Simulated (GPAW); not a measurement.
**Screening of a field by 1T-ZnBr2 monolayer**

Aim: the dipole that a field along the normal induces in 1T-ZnBr2 monolayer.

Main program and level: GPAW 26.7.0; GPAW, PAW setups; layer in a repeated cell with vacuum, relaxation of atoms and in-plane cell, in the first sound run; inputs show where later runs differ.

**1. The structure**

The cell holds 3 atoms: 2 Br and 1 Zn. Its edges and angles: a = 3.315 Å, b = 3.315 Å, c = 16.827 Å, α = 90.0°, β = 90.0°, γ = 120.0°. Vacuum lies along c.

**2. Relaxation**

The atoms are relaxed first, since the surface dipole, and with it the work function, follows the positions of the outer layers.

The input, run.py:

```python
import json
import numpy as np
from ase import Atoms
from ase.filters import FrechetCellFilter
from ase.optimize import BFGS
from gpaw import GPAW, PW

slab = Atoms(
    ['Br', 'Zn', 'Br'],
    positions=[
        [1.65730, 0.95684, 7.00000],
        [0.00000, 0.00000, 8.41332],
        [-0.00000, 1.91368, 9.82663]],
    cell=[[3.31459, 0.0, 0.0], [-1.6573, 2.87052, 0.0], [0.0, 0.0, 16.8266]],
    pbc=[True, True, True])

slab.calc = GPAW(mode=PW(600), xc='PBE', kpts={'size': (12, 12, 1), 'gamma': True},
                 occupations={'name': 'fermi-dirac', 'width': 0.05}, nbands='160%',
                 convergence={'density': 1e-05}, maxiter=200,
                 symmetry={'tolerance': 1e-3}, txt='slab.txt')
result = {}
# The in-plane cell is free; stress needs a cell that repeats along all three vectors
path = []
opt = BFGS(FrechetCellFilter(slab, mask=[1, 1, 0, 0, 0, 1]), maxstep=0.2)
opt.attach(lambda: path.append((slab.get_potential_energy(), slab.positions.tolist(), slab.get_forces().tolist())))
result['relaxed'] = bool(opt.run(fmax=0.02, steps=45))
result['path'] = path
result['cell'] = slab.cell.tolist()
print('in-plane lattice', slab.cell.cellpar().round(4)[[0, 1, 5]])
energy = slab.get_potential_energy()
fermi = slab.calc.get_fermi_level()
v = slab.calc.get_electrostatic_potential().mean((0, 1)) - fermi
n = slab.calc.get_pseudo_density().mean((0, 1))
L = slab.cell[2, 2]
z = np.arange(len(v)) * L / len(v)
low, high = slab.positions[:, 2].min(), slab.positions[:, 2].max()
below, above = np.interp([low - 4.8, high + 4.8], z, v)
slopes = [np.interp(x, z, np.gradient(v, z)) for x in (low - 4.8, high + 4.8)]
eps = np.array([[slab.calc.get_eigenvalues(k, s) for k in range(len(slab.calc.get_ibz_k_points()))]
                for s in range(slab.calc.get_number_of_spins())]) - fermi
top, bottom = eps[eps < 0].max(), eps[eps > 0].min()
dipole = slab.get_dipole_moment()[2]
print(f'energy {energy:.4f} eV, Fermi level {fermi:.4f} eV, dipole {dipole:.5f} e A')
print(f'potential 4.8 A off the faces, from the Fermi level: lower {below:.4f} eV, upper {above:.4f} eV')
print(f'slope of the potential there: lower {slopes[0]:.5f}, upper {slopes[1]:.5f} eV/A')
print(f'nearest levels on the mesh: {top:.4f} and {bottom:.4f} eV')
print('magnetic moment', round(slab.get_magnetic_moment(), 3))
result.update(energy=energy, fermi=fermi, dipole=dipole, below=below, above=above, slopes=slopes, edges=[top, bottom],
              z=z.tolist(), v=v.tolist(), n=n.tolist(), positions=slab.positions.tolist(),
              forces=slab.get_forces(apply_constraint=False).tolist(), moments=slab.get_magnetic_moments().tolist())
json.dump(result, open('result.json', 'w'))
```

Started as:

```sh
$ OMP_NUM_THREADS=1 OPENBLAS_NUM_THREADS=1 python run.py
```

The log of the run:

```text
Step          Energy          fmax
BFGS:    0       -5.317287        3.954356
BFGS:    1       -5.905294        2.987362
BFGS:    2       -6.701734        1.069211
BFGS:    3       -6.798907        0.510390
BFGS:    4       -6.820761        0.439539
BFGS:    5       -6.833306        0.474913
BFGS:    6       -6.856592        0.438319
BFGS:    7       -6.879172        0.281757
BFGS:    8       -6.890540        0.094963
BFGS:    9       -6.892156        0.024540
BFGS:   10       -6.892248        0.002380
in-plane lattice [  3.7972   3.7972 120.0001]
energy -6.8922 eV, Fermi level -2.0976 eV, dipole 0.00024 e A
potential 4.8 A off the faces, from the Fermi level: lower 5.2665 eV, upper 5.2654 eV
slope of the potential there: lower 0.00025, upper 0.00029 eV/A
nearest levels on the mesh: -1.8223 and 1.6785 eV
magnetic moment 0.0
```

Elapsed: 5.1 min, on 1 thread of INTEL XEON PLATINUM 8581C at 2.10GHz (Emerald Rapids), shared host; peak memory 0.45 GiB.

This step gave:

```
dipole along the normal                    : 2.44e-4 e·Å
levels nearest the Fermi level on the mesh : -1.822, 1.679 eV from the Fermi level
```

Table of electrostatic potential energy of an electron (without an applied field's), less the Fermi level, planar mean by z:

| z (Å) | electrostatic potential energy of an electron (without an applied field's), less the Fermi level, planar mean (eV) |
| --- | --- |
| 0.0 | 5.27 |
| 0.5 | 5.27 |
| 1.0 | 5.27 |
| 1.5 | 5.27 |
| 2.0 | 5.27 |
| 2.5 | 5.27 |
| 3.0 | 5.27 |
| 3.5 | 5.27 |
| 4.0 | 5.26 |
| 4.5 | 5.25 |
| 5.0 | 5.17 |
| 5.5 | 4.78 |
| 6.0 | 2.89 |
| 6.5 | -4.69 |
| 7.0 | -12.1 |
| 7.5 | -4.24 |
| 8.0 | -4.11 |
| 8.5 | -6.85 |
| 9.0 | -2.93 |
| 9.5 | -7.03 |
| 10.0 | -11.6 |
| 10.5 | -1.08 |
| 11.0 | 3.89 |
| 11.5 | 4.99 |
| 12.0 | 5.21 |
| 12.5 | 5.25 |
| 13.0 | 5.26 |
| 13.5 | 5.26 |
| 14.0 | 5.27 |
| 14.5 | 5.27 |
| 15.0 | 5.27 |
| 15.5 | 5.27 |
| 16.0 | 5.27 |
| 16.5 | 5.27 |

Pseudo valence density, planar mean against z:

z (Å), pseudo valence density, planar mean (e/Å³) and a bar from the least value:
```
     0.00       0.00 
     0.53       0.00 
     0.88       0.00 
     1.40       0.00 
     1.75       0.00 
     2.28       0.00 
     2.63       0.00 
     3.15       0.00 
     3.68       0.00 
     4.03       0.00 
     4.56       0.00 
     4.91       0.00 
     5.43       0.02 #
     5.78       0.07 ##
     6.31       0.25 ########
     6.84       0.31 #########
     7.19       0.35 ###########
     7.71       0.32 ##########
     8.06       0.62 ###################
     8.59       1.00 ##############################
     8.94       0.38 ###########
     9.46       0.36 ###########
     9.82       0.32 ##########
    10.34       0.31 #########
    10.87       0.11 ###
    11.22       0.04 #
    11.74       0.01 
    12.09       0.00 
    12.62       0.00 
    12.97       0.00 
    13.50       0.00 
    14.02       0.00 
    14.37       0.00 
    14.90       0.00 
    15.25       0.00 
    15.77       0.00 
    16.13       0.00 
    16.65       0.00
```

The relaxation lowered the energy of the cell by 1.57 eV (energies extrapolated to zero smearing; the optimiser's log prints free energies). The largest force left on a free atom is 0.0024 eV/Å.

**3. The slab's potential**

The work function is the vacuum plateau of the electrostatic potential less the Fermi level; a dipole layer lets the two faces have plateaus of their own.

This step: GPAW, PAW setups; slab in vacuum (GPAW 26.7.0).

The cell differs from the one that the last finished run ended in (c 16.827 → 16.965 Å).

run.py: that of step 2 with these lines changed.

```diff
@@ -3,4 +3,2 @@
 from ase import Atoms
-from ase.filters import FrechetCellFilter
-from ase.optimize import BFGS
 from gpaw import GPAW, PW
@@ -10,21 +8,14 @@
     positions=[
-        [1.65730, 0.95684, 7.00000],
-        [0.00000, 0.00000, 8.41332],
-        [-0.00000, 1.91368, 9.82663]],
-    cell=[[3.31459, 0.0, 0.0], [-1.6573, 2.87052, 0.0], [0.0, 0.0, 16.8266]],
-    pbc=[True, True, True])
+        [1.89863, 1.09617, 7.00000],
+        [-0.00000, 0.00000, 8.48265],
+        [0.00000, 2.19234, 9.96528]],
+    cell=[[3.79724, 0.0, 0.0], [-1.89863, 3.28851, 0.0], [0.0, 0.0, 16.9653]],
+    pbc=[True, True, False])
 
-slab.calc = GPAW(mode=PW(600), xc='PBE', kpts={'size': (12, 12, 1), 'gamma': True},
+slab.calc = GPAW(mode=PW(400), xc='PBE', kpts={'size': (12, 12, 1), 'gamma': True},
                  occupations={'name': 'fermi-dirac', 'width': 0.05}, nbands='160%',
                  convergence={'density': 1e-05}, maxiter=200,
+                 poissonsolver={'dipolelayer': 'xy'},
                  symmetry={'tolerance': 1e-3}, txt='slab.txt')
 result = {}
-# The in-plane cell is free; stress needs a cell that repeats along all three vectors
-path = []
-opt = BFGS(FrechetCellFilter(slab, mask=[1, 1, 0, 0, 0, 1]), maxstep=0.2)
-opt.attach(lambda: path.append((slab.get_potential_energy(), slab.positions.tolist(), slab.get_forces().tolist())))
-result['relaxed'] = bool(opt.run(fmax=0.02, steps=45))
-result['path'] = path
-result['cell'] = slab.cell.tolist()
-print('in-plane lattice', slab.cell.cellpar().round(4)[[0, 1, 5]])
 energy = slab.get_potential_energy()
```

The log of the run:

```text
energy -6.8432 eV, Fermi level -1.8405 eV, dipole -0.00031 e A
potential 4.8 A off the faces, from the Fermi level: lower 4.9819 eV, upper 4.9842 eV
slope of the potential there: lower -0.00003, upper 0.00003 eV/A
nearest levels on the mesh: -2.1043 and 1.3914 eV
magnetic moment 0.0
```

Elapsed: 19 s, on 1 thread; peak memory 0.2 GiB.

This step gave:

- dipole along the normal: -3.05e-4 e·Å
- levels nearest the Fermi level on the mesh: -2.104, 1.391 eV from the Fermi level
- upper work function: 4.984 eV
- lower work function: 4.982 eV
- upper ionisation energy: 7.089 eV

The electrostatic potential energy of an electron (without an applied field's), less the Fermi level, planar mean by z:

z (Å), electrostatic potential energy of an electron (without an applied field's), less the Fermi level, planar mean (eV) and a bar from the least value:
```
        0        5.0 ##############################
        1        5.0 ##############################
        2        5.0 ##############################
        3        5.0 ##############################
        4        5.0 ##############################
        5        4.9 ##############################
        6        3.1 ###########################
        7      -12.6 
        8       -3.8 ###############
        9       -3.6 ###############
       10      -12.4 
       11        3.3 ###########################
       12        4.9 ##############################
       13        5.0 ##############################
       14        5.0 ##############################
       15        5.0 ##############################
       16        5.0 ##############################
```

The pseudo valence density, planar mean by z:

```
z (Å)  pseudo valence density, planar mean (e/Å³)
 0.00                                           0
 0.42                                           0
 0.85                                           0
 1.27                                           0
 1.91                                      1.2e-6
 2.33                                      2.0e-6
 2.76                                      4.7e-6
 3.18                                      1.5e-5
 3.61                                      5.5e-5
 4.03                                      2.0e-4
 4.45                                      7.7e-4
 4.88                                     0.00295
 5.51                                      0.0226
 5.94                                      0.0853
 6.36                                       0.245
 6.79                                       0.319
 7.21                                       0.343
 7.63                                       0.337
 8.06                                       0.496
 8.69                                       0.923
 9.12                                       0.328
 9.54                                       0.365
 9.97                                       0.309
10.39                                       0.313
10.82                                       0.155
11.24                                      0.0444
11.88                                     0.00580
12.30                                     0.00150
12.72                                      3.9e-4
13.15                                      1.0e-4
13.57                                      2.6e-5
14.00                                      6.4e-6
14.42                                           0
14.84                                           0
15.48                                           0
15.90                                           0
16.33                                           0
16.75                                           0
```

The layer is gapped, so the Fermi level lies somewhere inside the gap, set by smearing and numerics, and these work functions are no property of the material; the band edges below the vacuum level are. The potential is flat to 3.4e-5 eV/Å where it is read, so the vacuum is wide enough.

**4. In a field**

A uniform field along the normal polarises the slab; the atoms stay fixed, so this is the electronic response alone.

run.py: that of step 3 with these lines changed.

```diff
@@ -4,2 +4,3 @@
 from gpaw import GPAW, PW
+from gpaw.external import ConstantElectricField
 
@@ -18,2 +19,3 @@
                  poissonsolver={'dipolelayer': 'xy'},
+                 external=ConstantElectricField(-0.2, [0, 0, 1]),
                  symmetry={'tolerance': 1e-3}, txt='slab.txt')
```

The log of the run:

```text
energy -6.8495 eV, Fermi level -1.9309 eV, dipole -0.06305 e A
potential 4.8 A off the faces, from the Fermi level: lower 4.6176 eV, upper 5.5312 eV
slope of the potential there: lower -0.00004, upper 0.00009 eV/A
nearest levels on the mesh: -2.0112 and 1.4799 eV
magnetic moment 0.0
```

Elapsed: 54 s, on 1 thread; peak memory 0.34 GiB.

This step gave:

* dipole along the normal: -0.06305 e·Å
* levels nearest the Fermi level on the mesh: -2.011, 1.480 eV from the Fermi level
* potential below the slab, the applied field's own ramp left out: 4.618 eV from the Fermi level
* potential above the slab, the applied field's own ramp left out: 5.531 eV from the Fermi level

The electrostatic potential energy of an electron (without an applied field's), less the Fermi level, planar mean by z:

| z (Å) | electrostatic potential energy of an electron (without an applied field's), less the Fermi level, planar mean (eV) |
| --- | --- |
| 0.0 | 5.07 |
| 0.5 | 4.62 |
| 1.0 | 4.62 |
| 1.5 | 4.62 |
| 2.0 | 4.62 |
| 2.5 | 4.62 |
| 3.0 | 4.62 |
| 3.5 | 4.62 |
| 4.0 | 4.61 |
| 4.5 | 4.60 |
| 5.0 | 4.54 |
| 5.5 | 4.25 |
| 6.0 | 2.76 |
| 6.5 | -3.69 |
| 7.0 | -12.8 |
| 7.5 | -5.58 |
| 8.0 | -3.82 |
| 8.5 | -7.18 |
| 9.0 | -3.40 |
| 9.5 | -5.82 |
| 10.0 | -12.0 |
| 10.5 | -2.24 |
| 11.0 | 3.77 |
| 11.5 | 5.16 |
| 12.0 | 5.45 |
| 12.5 | 5.51 |
| 13.0 | 5.53 |
| 13.5 | 5.53 |
| 14.0 | 5.53 |
| 14.5 | 5.53 |
| 15.0 | 5.53 |
| 15.5 | 5.53 |
| 16.0 | 5.53 |
| 16.5 | 5.53 |

Force by atom:

```csv
atom,x (eV/Å),y (eV/Å),z (eV/Å),size
Br1,0.0000,0.0000,0.0388,0.0388
Zn2,0.0000,0.0000,-0.0843,0.0843
Br3,0.0000,0.0000,0.0460,0.0460
```

The dipole is now -0.0630 e Å, against -3.1e-4 in the run without a field.

**5. In a field**

run.py: that of step 4 with these lines changed.

```diff
@@ -19,3 +19,3 @@
                  poissonsolver={'dipolelayer': 'xy'},
-                 external=ConstantElectricField(-0.2, [0, 0, 1]),
+                 external=ConstantElectricField(-0.1, [0, 0, 1]),
                  symmetry={'tolerance': 1e-3}, txt='slab.txt')
```

The log of the run:

```text
energy -6.8447 eV, Fermi level -1.9721 eV, dipole -0.03151 e A
potential 4.8 A off the faces, from the Fermi level: lower 4.8867 eV, upper 5.3434 eV
slope of the potential there: lower -0.00005, upper 0.00007 eV/A
nearest levels on the mesh: -1.9721 and 1.5225 eV
magnetic moment 0.0
```

Elapsed: 56 s, on 1 thread; peak memory 0.35 GiB.

Numbers from this step:

| Quantity | Value |
| --- | --- |
| dipole along the normal | -0.03151 e·Å |
| levels nearest the Fermi level on the mesh | -1.972, 1.522 eV from the Fermi level |
| potential below the slab, the applied field's own ramp left out | 4.887 eV from the Fermi level |
| potential above the slab, the applied field's own ramp left out | 5.343 eV from the Fermi level |

The electrostatic potential energy of an electron (without an applied field's), less the Fermi level, planar mean by z:

z (Å), electrostatic potential energy of an electron (without an applied field's), less the Fermi level, planar mean (eV) and a bar from the least value:
```
        0        5.1 ##############################
        1        4.9 #############################
        2        4.9 #############################
        3        4.9 #############################
        4        4.9 #############################
        5        4.8 #############################
        6        3.0 ##########################
        7      -12.6 
        8       -3.7 ###############
        9       -3.4 ###############
       10      -12.1 #
       11        3.6 ###########################
       12        5.3 ##############################
       13        5.3 ##############################
       14        5.3 ##############################
       15        5.3 ##############################
       16        5.3 ##############################
```

The dipole is now -0.0315 e Å, against -3.1e-4 in the run without a field.

**6. Field on**

run.py: that of step 5 with these lines changed.

```diff
@@ -19,3 +19,3 @@
                  poissonsolver={'dipolelayer': 'xy'},
-                 external=ConstantElectricField(-0.1, [0, 0, 1]),
+                 external=ConstantElectricField(-0.05, [0, 0, 1]),
                  symmetry={'tolerance': 1e-3}, txt='slab.txt')
```

The log of the run:

```text
energy -6.8435 eV, Fermi level -1.9855 eV, dipole -0.01575 e A
potential 4.8 A off the faces, from the Fermi level: lower 5.0141 eV, upper 5.2424 eV
slope of the potential there: lower -0.00005, upper 0.00007 eV/A
nearest levels on the mesh: -1.9592 and 1.5362 eV
magnetic moment 0.0
```

Elapsed: 51 s, on 1 thread; peak memory 0.34 GiB.

**7. In a field**

run.py: that of step 6 with these lines changed.

```diff
@@ -19,3 +19,3 @@
                  poissonsolver={'dipolelayer': 'xy'},
-                 external=ConstantElectricField(-0.05, [0, 0, 1]),
+                 external=ConstantElectricField(0.05, [0, 0, 1]),
                  symmetry={'tolerance': 1e-3}, txt='slab.txt')
```

The log of the run:

```text
energy -6.8435 eV, Fermi level -1.9849 eV, dipole 0.01576 e A
potential 4.8 A off the faces, from the Fermi level: lower 5.2419 eV, upper 5.0135 eV
slope of the potential there: lower -0.00007, upper 0.00005 eV/A
nearest levels on the mesh: -1.9598 and 1.5356 eV
magnetic moment 0.0
```

It took 51 s on 1 thread; peak memory 0.34 GiB.

**8. In a field**

run.py: that of step 7 with these lines changed.

```diff
@@ -19,3 +19,3 @@
                  poissonsolver={'dipolelayer': 'xy'},
-                 external=ConstantElectricField(0.05, [0, 0, 1]),
+                 external=ConstantElectricField(0.1, [0, 0, 1]),
                  symmetry={'tolerance': 1e-3}, txt='slab.txt')
```

The log of the run:

```text
energy -6.8447 eV, Fermi level -1.9711 eV, dipole 0.03152 e A
potential 4.8 A off the faces, from the Fermi level: lower 5.3424 eV, upper 4.8856 eV
slope of the potential there: lower -0.00007, upper 0.00005 eV/A
nearest levels on the mesh: -1.9731 and 1.5214 eV
magnetic moment 0.0
```

Run time: 55 s. Hardware: 1 thread; peak memory 0.34 GiB.

Table of electrostatic potential energy of an electron (without an applied field's), less the Fermi level, planar mean by z:

z (Å), electrostatic potential energy of an electron (without an applied field's), less the Fermi level, planar mean (eV) and a bar from the least value:
```
        0        5.1 ##############################
        1        5.3 ##############################
        2        5.3 ##############################
        3        5.3 ##############################
        4        5.3 ##############################
        5        5.3 ##############################
        6        3.4 ###########################
        7      -12.4 
        8       -3.7 ###############
        9       -3.5 ###############
       10      -12.4 
       11        3.2 ##########################
       12        4.8 #############################
       13        4.9 #############################
       14        4.9 #############################
       15        4.9 #############################
       16        4.9 #############################
```

The dipole is now 0.0315 e Å, against -3.1e-4 in the run without a field.

**9. In a field**

run.py: that of step 8 with these lines changed.

```diff
@@ -19,3 +19,3 @@
                  poissonsolver={'dipolelayer': 'xy'},
-                 external=ConstantElectricField(0.1, [0, 0, 1]),
+                 external=ConstantElectricField(0.2, [0, 0, 1]),
                  symmetry={'tolerance': 1e-3}, txt='slab.txt')
```

The log of the run:

```text
energy -6.8495 eV, Fermi level -1.9290 eV, dipole 0.06305 e A
potential 4.8 A off the faces, from the Fermi level: lower 5.5293 eV, upper 4.6155 eV
slope of the potential there: lower -0.00009, upper 0.00004 eV/A
nearest levels on the mesh: -2.0132 and 1.4779 eV
magnetic moment 0.0
```

Run time: 50 s. Hardware: 1 thread; peak memory 0.34 GiB.

The dipole is now 0.0631 e Å, against -3.1e-4 in the run without a field.

[end of part 1 of 2]

[Logs are printed without paths, hosts, clocks, repeated set-up lines and the standing remarks that a program may print on its own settings, such as how far it seeks lower states.]

[Hosts, paths, dates, database ids (printed as entryN), source tags and the programs' standing remarks are cut or masked in the printed files.]
